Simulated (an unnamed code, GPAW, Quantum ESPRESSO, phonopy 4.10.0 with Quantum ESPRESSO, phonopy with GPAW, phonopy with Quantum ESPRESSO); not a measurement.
## RbSbSe3 (Pm-3m): frozen phonons in the unit cell: force constants by phonopy, Quantum ESPRESSO PBE (own cell)

phonopy 4.10.0 with Quantum ESPRESSO 7.5; DFT PBE, scalar-relativistic, plane waves, PseudoDojo norm-conserving pseudopotentials.

The structure was built from a prototype and need not be the compound's stable phase.

It takes space group Pm-3m (No. 221, cubic). Conventional cell: a = 5.464 Å, b = 5.464 Å, c = 5.464 Å, α = 90.00°, β = 90.00°, γ = 90.00°. Rb has 12 Se at 3.86 Å nearest. Nearest to Sb lie 6 Se at 2.73 Å. Se has 2 Sb at 2.73 Å and 4 Rb at 3.86 Å nearest. Farther neighbours and most contacts between anions are not listed.

Worked out from the results:

- highest optical zone-centre mode (no LO-TO term): 70.96 cm⁻¹
- lowest optical zone-centre mode: -68.75 cm⁻¹

No LO-TO term; unit eigenvectors of the mass-weighted matrix. Modes at Γ, with each element's share of the kinetic energy (negative means imaginary):

```
mode  frequency (cm⁻¹)  symmetry  Rb %  Sb %  Se %
   1             -68.8       T1u     1    57    43
   2             -68.8       T1u     1    57    43
   3             -68.8       T1u     1    57    43
   4             -31.2       T2u     0     0   100
   5             -31.2       T2u     0     0   100
   6             -31.2       T2u     0     0   100
   7               0.0       T1u    19    27    53
   8               0.0       T1u    19    27    53
   9               0.0       T1u    19    27    53
  10              52.1       T1u    79     2    18
  11              52.1       T1u    79     2    18
  12              52.1       T1u    79     2    18
  13              71.0       T1u     1    13    86
  14              71.0       T1u     1    13    86
  15              71.0       T1u     1    13    86
```

Displacements in mode 2 (-68.8 cm⁻¹), the largest set to 1:
```
Rb1  0.00  0.06 -0.12
Sb2  0.00 -0.46  1.00
Se3  0.00  0.35  0.10
Se4  0.00 -0.05 -0.76
Se5  0.00  0.35 -0.76
```

Displacements in mode 15 (71.0 cm⁻¹), the largest set to 1:
```
Rb1  0.00 -0.09  0.10
Sb2  0.00  0.30 -0.34
Se3  0.00  0.25  1.00
Se4  0.00 -0.86 -0.29
Se5  0.00  0.25 -0.29
```

The lowest optical mode at Γ is imaginary, 69i cm⁻¹.

What was run to get this?

The system, level and task follow from the heading and the kind of results. Meshes, cutoffs and thresholds can't be read from the results; these are the ones that the run used.

The input, phonons.py:

```python
import numpy as np
import phonopy

ph = phonopy.load('phonopy_disp.yaml', produce_fc=False, is_nac=False)
f = np.load('forces.npy')
ph.forces = f - f.mean(axis=1, keepdims=True)
ph.produce_force_constants()
ph.symmetrize_force_constants()
ph.run_qpoints([[0, 0, 0]])
print('THz', np.round(ph.qpoints.frequencies[0], 3))
ph.set_irreps([0, 0, 0], degeneracy_tolerance=0.05)
ph.show_irreps()
```

Command:

```bash
> python phonons.py
```

Cost of the run (Quantum ESPRESSO, forces on displaced supercells, PBE, RbSbSe3, 5 atoms, k-mesh 8×8×8, supercell 1×1×1): 16 min of wall time on 4 threads of Arm Neoverse V2, shared host.

[Host names and launcher messages were left out of these logs when they were recorded.]

[Logs are printed without paths, hosts, clocks, repeated set-up lines and the standing remarks that a program may print on its own settings, such as how far it seeks lower states.]

[Hosts, paths, dates, database ids (printed as entryN), source tags and the programs' standing remarks are cut or masked in the printed files.]
